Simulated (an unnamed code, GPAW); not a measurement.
# STM contrast on Bi2Se3 quintuple layer monolayer, part 2 of 4

What would a tunnelling microscope show on Bi2Se3 quintuple layer monolayer?

GPAW 26.7.0 and the unnamed code; unnamed-code plane waves; layer without images along its normal, relaxation of atoms and in-plane cell (the session's first sound run).

So far. Step 2 (Relaxation): The relaxation lowered the energy of the cell by 0.0509 eV.

## 3. The slab's potential

The work function is the vacuum plateau of the electrostatic potential less the Fermi level; a dipole layer lets the two faces have plateaus of their own.

This step: GPAW, PAW setups; slab in vacuum (GPAW 26.7.0).

The cell differs from the one that the last finished run ended in (c 38.200 → 23.032 Å).

File run.py:

```python
import json
import numpy as np
from ase import Atoms
from ase.dft.stm import STM
from gpaw import GPAW, PW

slab = Atoms(
    ['Se', 'Bi', 'Se', 'Bi', 'Se'],
    positions=[
        [-0.00000, 2.41629, 8.00000],
        [2.09257, 1.20814, 9.56185],
        [0.00000, -0.00000, 11.51595],
        [-0.00000, 2.41629, 13.47005],
        [2.09257, 1.20814, 15.03189]],
    cell=[[4.18513, 0.0, 0.0], [-2.09257, 3.62443, -0.0], [0.0, -0.0, 23.0319]],
    pbc=[True, True, False])

slab.calc = GPAW(mode=PW(400), xc='PBE', kpts={'size': (9, 9, 1), 'gamma': True},
                 occupations={'name': 'fermi-dirac', 'width': 0.05}, nbands='140%',
                 convergence={'density': 1e-05}, maxiter=200,
                 poissonsolver={'dipolelayer': 'xy'},
                 symmetry={'tolerance': 1e-3}, txt='slab.txt')
result = {}
energy = slab.get_potential_energy()
fermi = slab.calc.get_fermi_level()
v = slab.calc.get_electrostatic_potential().mean((0, 1)) - fermi
n = slab.calc.get_pseudo_density().mean((0, 1))
L = slab.cell[2, 2]
z = np.arange(len(v)) * L / len(v)
low, high = slab.positions[:, 2].min(), slab.positions[:, 2].max()
below, above = np.interp([low - 5.8, high + 5.8], z, v)
slopes = [np.interp(x, z, np.gradient(v, z)) for x in (low - 5.8, high + 5.8)]
eps = np.array([[slab.calc.get_eigenvalues(k, s) for k in range(len(slab.calc.get_ibz_k_points()))]
                for s in range(slab.calc.get_number_of_spins())]) - fermi
top, bottom = eps[eps < 0].max(), eps[eps > 0].min()
dipole = slab.get_dipole_moment()[2]
print(f'energy {energy:.4f} eV, Fermi level {fermi:.4f} eV, dipole {dipole:.5f} e A')
print(f'potential 5.8 A off the faces, from the Fermi level: lower {below:.4f} eV, upper {above:.4f} eV')
print(f'slope of the potential there: lower {slopes[0]:.5f}, upper {slopes[1]:.5f} eV/A')
print(f'nearest levels on the mesh: {top:.4f} and {bottom:.4f} eV')
print('magnetic moment', round(slab.get_magnetic_moment(), 3))
result.update(energy=energy, fermi=fermi, dipole=dipole, below=below, above=above, slopes=slopes, edges=[top, bottom],
              z=z.tolist(), v=v.tolist(), n=n.tolist(), positions=slab.positions.tolist(),
              forces=slab.get_forces(apply_constraint=False).tolist(), moments=slab.get_magnetic_moments().tolist())

# Images need the states of the whole zone, up to time reversal
slab.calc = slab.calc.fixed_density(symmetry={'point_group': False}, txt='states.txt',
                                    convergence={'bands': 'CBM+1.8'})
stm = STM(slab)
result['stm'] = []
for bias in [-2.0, -1.0, 1.5]:
    height = high + 3.0
    current = stm.get_averaged_current(bias, height)
    x, y, h = stm.scan(bias, current)
    i, f = divmod(height / L * stm.ldos.shape[2], 1)
    I = abs((1 - f) * stm.ldos[:, :, int(i)] + f * stm.ldos[:, :, int(i) + 1])
    print(f'bias {bias} V: mean current at 3.0 A {current:.4e}, corrugation {np.ptp(h):.4f} A')
    result['stm'].append(dict(bias=bias, current=current, h=(h - high).tolist(), I=I.tolist()))
json.dump(result, open('result.json', 'w'))
```

Started as:

```sh
> OMP_NUM_THREADS=1 OPENBLAS_NUM_THREADS=1 python run.py
```

Numbers of over 12 decimals in the logs are rounded to 6 here.

Output:

```text
energy -21.6303 eV, Fermi level -0.9188 eV, dipole 0.00007 e A
potential 5.8 A off the faces, from the Fermi level: lower 5.4907 eV, upper 5.4915 eV
slope of the potential there: lower -0.00000, upper 0.00000 eV/A
nearest levels on the mesh: -0.4969 and 0.3567 eV
magnetic moment 0.0
bias -2.0 V: mean current at 3.0 A 8.3958e-05, corrugation 0.6095 A
bias -1.0 V: mean current at 3.0 A 3.1815e-05, corrugation 0.6865 A
bias 1.5 V: mean current at 3.0 A 2.2872e-05, corrugation 0.3921 A
```

Numbers from this step:

```
dipole along the normal                    : 6.52e-5 e·Å
levels nearest the Fermi level on the mesh : -0.4969, 0.3567 eV from the Fermi level
upper work function                        : 5.492 eV
lower work function                        : 5.491 eV
corrugation -2                             : 0.6095 Å
corrugation -1                             : 0.6865 Å
corrugation 1.5                            : 0.3921 Å
upper ionisation energy                    : 5.988 eV
```

The electrostatic potential energy of an electron (without an applied field's), less the Fermi level, planar mean oscillates, so the rows of the table below give means over windows of 1.92 Å about each position, cut where the curve ends. Its maxima inside the range that stand out by 2 % of the span (Å: eV): 8.7: -4.05, 10.7: -0.387, 12.4: -0.387, 14.3: -4.05. Its minima: 8.0: -11.4, 9.6: -14.4, 11.5: -11.0, 13.4: -14.4, 15.0: -11.4.

Electrostatic potential energy of an electron (without an applied field's), less the Fermi level, planar mean against z; means over each step:

```
z (Å)  electrostatic potential energy of an electron (without an applied field's), less the Fermi level, planar mean (eV)
 0.96                                                                                                                5.49
 2.88                                                                                                                5.49
 4.80                                                                                                                5.48
 6.72                                                                                                                3.25
 8.64                                                                                                               -8.53
10.56                                                                                                               -5.70
12.48                                                                                                               -5.71
14.40                                                                                                               -8.50
16.32                                                                                                                3.30
18.24                                                                                                                5.48
20.16                                                                                                                5.49
22.08                                                                                                                5.49
```

The pseudo valence density, planar mean oscillates, so the rows of the table below give means over windows of 1 Å about each position, cut where the curve ends. Its maxima inside the range that stand out by 2 % of the span (Å: e/Å³): 7.7: 0.244, 9.6: 0.967, 11.1: 0.275, 11.9: 0.275, 13.4: 0.967, 15.4: 0.244. Its minima: 7.9: 0.165, 10.7: 0.207, 11.5: 0.146, 12.4: 0.207, 15.1: 0.165.

The pseudo valence density, planar mean by z; means over each step:

```
z (Å)  pseudo valence density, planar mean (e/Å³)
    4                                      1.9e-5
    5                                      3.5e-4
    6                                     0.00694
    7                                       0.101
    8                                       0.228
    9                                       0.496
   10                                       0.520
   11                                       0.227
   12                                       0.226
   13                                       0.498
   14                                       0.516
   15                                       0.230
   16                                       0.108
   17                                     0.00759
   18                                      3.8e-4
   19                                      2.1e-5
```

Tip height over the top atom over a1 and a2. Sample bias -2 V, constant current at the mean current 3.0 Å over the top atom.

Ten even steps from '0' (2.66 Å) to '9' (3.27 Å):
```
00112344555544321100
01112233333332211100
11122222222222211122
22221111111112222333
33221100001122334444
44321000001234455555
54321000012345666666
65321000123566777776
65321001235677888877
65321112356788999887
65321123567889999887
64321234678899999887
54222245678999999876
43222346789999999876
32112356789999998765
21112456789999987654
11113456788888876543
00023456778887765432
00023456677776654320
00012345666665432100
```
Columns: a1 from 0 to 0.95; rows upwards: a2 from 0 to 0.95.

Local density of states summed over the bias window over a1 and a2. Sample bias -2 V, constant height 3.0 Å over the top atom.

Ten even steps from '_' (0.39 × 1e-4 arbitrary) to '@' (1.97 × 1e-4 arbitrary):
```
__________....::::::::::::....__________
__________..................____________
________________________________________
..______________________________........
......____________________..............
::....__________________....::::::::::::
::::..________________..::::----====----
--::..______________..::--====++++++====
--::..____________..::--==++********++==
--::..__________..::--==****######****==
--::..________..::--==**##%%%%%%%%##**==
--::..______..::--==**##%%@@@@@@%%##**==
::....____....::==++**%%@@@@@@@@%%**++==
::..______..::--==**##%%@@@@@@%%##**==--
..________..::--++**##%%@@@@%%##**++--::
..______....::==++**##%%%%%%##**++==::..
________....::==++****####****++==::....
________....::--==++******++==--::....__
________....::--============--::....____
________....::::----------::::....______
```
Columns: a1 from 0 to 0.95; rows upwards: a2 from 0 to 0.95.

Tip height over the top atom over a1 and a2. Sample bias -1 V, constant current at the mean current 3.0 Å over the top atom.

Ten even steps from '0' (2.59 Å) to '9' (3.27 Å):
```
00123345555554332100
11122334444433221110
22222233333322222222
33222222222222233333
43322211112223344444
54332111112334555655
55432111123455666666
65432111234567777777
65432112345678888887
65432223456788999887
65432234567899999987
65322235678999999987
54322345788999999887
53222356789999999876
43223456789999998765
32123456789999987654
21123466788998876643
10123456788888765432
00023456777777654320
00123455666665543210
```
Columns: a1 from 0 to 0.95; rows upwards: a2 from 0 to 0.95.

Local density of states summed over the bias window over a1 and a2. Sample bias -1 V, constant height 3.0 Å over the top atom.

Ten even steps from '0' (1.36 × 1e-5 arbitrary) to '9' (7.52 × 1e-5 arbitrary):
```
00001112222221110000
00000111111111000000
00000011111100000000
11000000000000011111
11100000000001111221
21110000000111222322
22110000001122334433
32110000011234455544
32110000112345666654
32110001123567777765
32110011235678888765
32100012346789998764
21100112457899998754
21000123467899987643
11001123567899876532
10001124567888765421
00001234567777654321
00001223456665432210
00001123445544321100
00001122333332211000
```
Columns: a1 from 0 to 0.95; rows upwards: a2 from 0 to 0.95.

Tip height over the top atom over a1 and a2. Sample bias 1.5 V, constant current at the mean current 3.0 Å over the top atom.

Ten even steps from '0' (2.82 Å) to '9' (3.21 Å):
```
01112233444433221110
11111222222222111111
11111111111111111111
22111100000111122222
32211000000112233333
43210000000123444444
43210000001234555555
54210000012455666665
54210000124566777766
54210001245678888876
54211112456789999876
53211123567899999876
43211234568999999865
42111245678999998765
32112345678999987654
21112345678999876543
11112345678888765432
11112345667776654321
00112345566665543211
00112344555554432110
```
Columns: a1 from 0 to 0.95; rows upwards: a2 from 0 to 0.95.

Local density of states summed over the bias window over a1 and a2. Sample bias 1.5 V, constant height 3.0 Å over the top atom.

Ten even steps from '_' (1.59 × 1e-5 arbitrary) to '@' (3.78 × 1e-5 arbitrary):
```
______......::::::::::::::::......______
____..............................______
........................................
........__________________..............
::......________________......::::::::::
::::....______________....::::----------
--::....____________....::----========--
--::....__________....::--==++++++++++==
--::....________....::--==++********++==
--::....______....::--++**####%%####**++
--::....____....::--++**##%%%%%%%%##**++
--::....__....::--==**##%%@@@@@@%%##**==
--::........::--==++##%%@@@@@@@@%%##++==
::..........::--++**##%%@@@@@@%%##**++--
::........::--==++**%%%%@@@@%%%%**++==--
..........::--==++**##%%%%%%##**++==--::
..____....::--==++**########**++==--::..
______....::--==++++******++++==--::....
______....::----====++++====----::....__
______....::::--------------::::....____
```
Columns: a1 from 0 to 0.95; rows upwards: a2 from 0 to 0.95.

The layer is gapped, so the Fermi level lies somewhere inside the gap, set by smearing and numerics, and these work functions are no property of the material; the band edges below the vacuum level are. The potential is flat to 4.0e-6 eV/Å where it is read, so the vacuum is wide enough. The geometry is the other program's minimum; here the largest force on a free atom is 0.011 eV/Å.

## 4. A second plane-wave code

A second program with its own datasets checks the number independently.

This step: unnamed-code plane waves; slab in vacuum with a dipole correction (unnamed code).

File input.yaml:

```yaml
crystal:
  lattice:
    - [4.1851320815, 0.0, 0.0]
    - [-2.0925660408, 3.6244307008, 0.0]
    - [0.0, 0.0, 38.200000002]
  atoms:
    - { symbol: Se, position: [0.3333333333, 0.6666666667, 0.211624429] }
    - { symbol: Bi, position: [0.6666666667, 0.3333333333, 0.2525104592] }
    - { symbol: Se, position: [0.0, 0.0, 0.3036649215] }
    - { symbol: Bi, position: [0.3333333333, 0.6666666667, 0.3548193837] }
    - { symbol: Se, position: [0.6666666667, 0.3333333333, 0.3957054139] }
kpoints:
  mp_grid: { grid: [9, 9, 1] }
hamiltonian:
  xc: pbe
scf:
  occupations: { method: fermi_dirac, width: 0.05 }
efield:
  axis: 3
  dipole_correction: true
  ramp_width: 0.05
output:
  forces: true
  band_densities:
    - { e_range: [-2.0, 0] }
    - { e_range: [-1.0, 0] }
    - { e_range: [0, 1.5] }
  write_potential: true
  write_density: true
  volumetric_format: npy
  elf: true
```

Started as:

```sh
> dft run input.yaml --threads 4 --pin off --max-ram 8192MiB --backend cpu --events-out ev --progress --plain --runs-dir out
```

Output:

```text
[...]
Crystal: 5 atoms, lattice volume = 579.445 Å³
Basis set: ecut = 420 eV, 11185 PW (Γ), exchange–correlation on 60×60×512 points (8 copies of the dense FFT grid, shifted against one another)
Bands: 47, of which v1, the nominal top of the filled ones, is band 39 counted from 1 (38 counted from 0)
Symmetry: 6 space group operations
k-points: 12 of 81 (time reversal used)
[...]
SCF iter   1: F=—  HF=-41202.276020 eV  |F-HF|=—  |Δ(HF+E_count)|=         —  Δρ=6.17e-4  dr2=5.37e-3  ethr=1.77e-3  p=-0.000 e·Å  D=-4.06e-7 V/Å  ΔV_dip=0.00 eV  dr2_dipole=1.22e-8  V_vac-E_F(+/−)=5.53/5.53 eV  ⟨swp⟩=13.3  Hψ=2837  notcnv=0  defer=2
efield: sawtooth ramp at fractional position 0.7787 (placed from the atoms, in the widest stretch of the axis that holds none; the zero of the levels goes with the place), width 0.0500; the density the first Hamiltonian is built on has a dipole p = -0.000 e·Å; the dipole correction subtracts the counter field D = -4.06e-7 V/Å, which shifts the + side's vacuum level by +0.00 eV against the − side's; the planar-averaged density in the ramp window peaks in size at 1.0e-6 e/Å³
[...]
SCF iter   2: F=—  HF=-41202.279592 eV  |F-HF|=—  |Δ(HF+E_count)|=   3.57e-3  Δρ=4.80e-4  dr2=8.68e-3  ethr=6.89e-6  p=0.000 e·Å  D=2.48e-5 V/Å  ΔV_dip=-0.00 eV  dr2_dipole=9.51e-8  V_vac-E_F(+/−)=5.56/5.56 eV  ⟨swp⟩=3.7  Hψ=1246  notcnv=0  defer=19
[...]
SCF iter   9: F=-41202.278955 eV  HF=-41202.278955 eV  |F-HF|=1.25e-8  |Δ(HF+E_count)|=   7.58e-8  Δρ=7.51e-7  dr2=5.09e-9  ethr=1.28e-10  p=-0.000 e·Å  D=-1.29e-6 V/Å  ΔV_dip=0.00 eV  dr2_dipole=1.42e-10  V_vac-E_F(+/−)=5.49/5.49 eV  ⟨swp⟩=20.7  Hψ=4339  notcnv=0
SCF 1 converged in 9 iterations: F = -41202.278955 eV  dr2 = 5.09e-9
[...]
WARN: The input density's exchange-correlation potential varies sharply where the density is thin. Do not read a vacuum level from v_tot or v_xc, or from such a field of the output density. On a cell that repeats whose density bears no net charge and no dipole along the vacuum's axis use v_es (v_loc + v_h of the components); under efield.dipole_correction with no amplitude use v_es + v_field, which holds any external [...]
SCF converged after 9 iterations
Free energy (F): -41202.278955 eV
[...]
Internal energy: -41202.278939 eV  (E = F + TS)
E sigma→0 (E₀):  -41202.278947 eV
Entropy (-TS):   -0.000016 eV (-0.003 meV/atom)
Fermi energy:    -1.956638 eV
Dipole field:    D = 0.000008 V/Å  (p = 0.000026 e·Å, saw-weighted, corrected)
Work function:   Φ+ = 5.4941 eV   Φ− = 5.4944 eV
Levels:          The Fermi level and band energies are counted from a zero that moves with the ramp; work functions are not
[...]
--- Forces (eV/Å), atoms counted from 1 ---
  atom   1  Se     0.00000000     0.00000000    -0.00013616
  atom   2  Bi    -0.00000000    -0.00000000     0.00008582
  atom   3  Se     0.00000000    -0.00000000     0.00001060
  atom   4  Bi     0.00000000     0.00000000    -0.00008313
  atom   5  Se    -0.00000000    -0.00000000     0.00011894
  max |Σ_I F_I| component: 3.92e-6 eV/Å
--- Band table (eV; the first three rows and the last of 12) ---
  k-point 0: bands = [... 35 lower, -3.1313, -3.0661, -3.0661, -2.8587, -1.5896, -0.3014, -0.3014, 0.1459, ... 4 higher]
  k-point 1: bands = [... 35 lower, -3.6002, -3.0131, -2.7111, -2.5484, -1.0449, -0.4288, -0.1182, 0.2957, ... 4 higher]
  k-point 2: bands = [... 35 lower, -3.5891, -3.1650, -3.0314, -2.4643, -0.7863, 0.1478, 0.1973, 0.7192, ... 4 higher]
  k-point 11: bands = [... 35 lower, -4.6182, -3.6554, -2.7985, -2.7985, -0.0740, 0.6340, 0.6340, 1.8989, ... 4 higher]
--- Band densities, each state counted as filled ---
  window                                       electrons  max residual (eV)  cut levels
  e_range: [-2, 0]                              7.456790             3.5e-9           0
  e_range: [-1, 0]                              2.641975             3.0e-9           0
  e_range: [0, 1.5]                             0.765432             3.1e-4           0
```

The job ended after 6.2 s (4 threads; peak memory 1.1 GiB).

The column dr2 measures how far the density is from self-consistency, as an energy; F and HF (Harris–Foulkes) agree once it is small.

Numbers from this step:

- symmetry operations: 6
- upper work function: 5.494 eV
- lower work function: 5.494 eV
- dipole along the normal: 2.60e-5 e·Å
- dipole field: 8.13e-6 V/Å
- vacuum level above: 3.537 eV
- vacuum level below: 3.538 eV
- corrugation e range -2 0 3: 0.6033 Å
- decay e range -2 0: 1.396 Å⁻¹
- apparent barrier e range -2 0: 7.429 eV, hbar² kappa² / 2m (holds the in-plane momentum too)
- corrugation e range -1 0 3: 0.6870 Å
- decay e range -1 0: 1.351 Å⁻¹
- apparent barrier e range -1 0: 6.949 eV, hbar² kappa² / 2m (holds the in-plane momentum too)
- corrugation e range 0 1.5 3: 0.3927 Å
- decay e range 0 1.5: 1.123 Å⁻¹
- apparent barrier e range 0 1.5: 4.803 eV, hbar² kappa² / 2m (holds the in-plane momentum too)

Table of electrostatic potential energy of an electron (with the applied field's), less the Fermi level, planar mean by z:

```
z (Å)  electrostatic potential energy of an electron (with the applied field's), less the Fermi level, planar mean (eV)
    0                                                                                                              5.49
    2                                                                                                              5.49
    4                                                                                                              5.49
    6                                                                                                              5.42
    8                                                                                                             -1.36
   10                                                                                                             -9.29
   12                                                                                                             -1.23
   14                                                                                                             -8.36
   16                                                                                                              2.76
   18                                                                                                              5.49
   20                                                                                                              5.49
   22                                                                                                              5.49
   24                                                                                                              5.49
   26                                                                                                              5.49
   28                                                                                                              5.49
   30                                                                                                              5.49
   32                                                                                                              5.49
   34                                                                                                              5.49
   36                                                                                                              5.49
   38                                                                                                              5.49
```

(Continued in part 3 of 4.)

[Logs are printed without paths, hosts, clocks, repeated set-up lines and the standing remarks that a program may print on its own settings, such as how far it seeks lower states.]

[Hosts, paths, dates, database ids (printed as entryN), source tags and the programs' standing remarks are cut or masked in the printed files.]
